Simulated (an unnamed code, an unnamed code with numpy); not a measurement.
Entries from a set of simulations; values are calculated unless marked as measured.

```xyz
8
Lattice="5.567 0.000 0.000 0.000 5.567 0.000 0.000 0.000 5.567" Properties=species:S:1:pos:R:3 pbc="T T T" subject="Carriers in InGa3P4 (ordered alloy, x = 0.75, cubic ordering, run in its primitive cell, cell built by hand)" method="DFT r2SCAN, scalar-relativistic, plane waves, PAW; PAW set soft_1" program="unnamed code and the unnamed code with numpy post-processing" settings_of_one_run="cutoff 500 eV, 4×4×4 k-mesh, fixed occupations, PAW set soft 1" cost="6 runs, 35 s in all on 8 threads of INTEL XEON PLATINUM 8581C at 2.30GHz (Emerald Rapids), shared host (the runs of this entry)" notes="The structure was built from a prototype and need not be the compound’s stable phase. The valence top is 3-fold degenerate, so holes have several branches whose masses depend on direction. Spin–orbit coupling, left out here, would split a branch off, which lowers the hole density of states and the p-type Seebeck coefficient. Semilocal functionals usually give gaps that are too small, and light masses that are too light along with them. Spin–orbit coupling is left out, which can shift and split bands of the heavier elements." gap="1.603 eV, direct" valence_band_maximum="Γ" conduction_band_minimum="Γ" electron_masses_m="0.152, 0.152, 0.152" hole_masses_along_100_from_the_top_branch_down_m="0.432, 0.432, 0.113" hole_masses_along_111_from_the_top_branch_down_m="1.01, 1.01, 0.0869" seebeck_coefficient_at_300_k_p_type_1e19_cm_minus3_x_y_z="349, 349, 349 µV/K"
Ga    0.000    0.000    2.783
Ga    0.000    2.783    0.000
Ga    2.783    0.000    0.000
In    2.783    2.783    2.783
P     1.335    1.335    4.232
P     1.335    4.232    1.335
P     4.232    1.335    1.335
P     4.232    4.232    4.232
```

[Launcher and loader lines and one remark on files are left out of these logs.]

[Logs are printed without paths, hosts, clocks, repeated set-up lines and the standing remarks that a program may print on its own settings, such as how far it seeks lower states.]

[Hosts, paths, dates, database ids (printed as entryN), source tags and the programs' standing remarks are cut or masked in the printed files.]
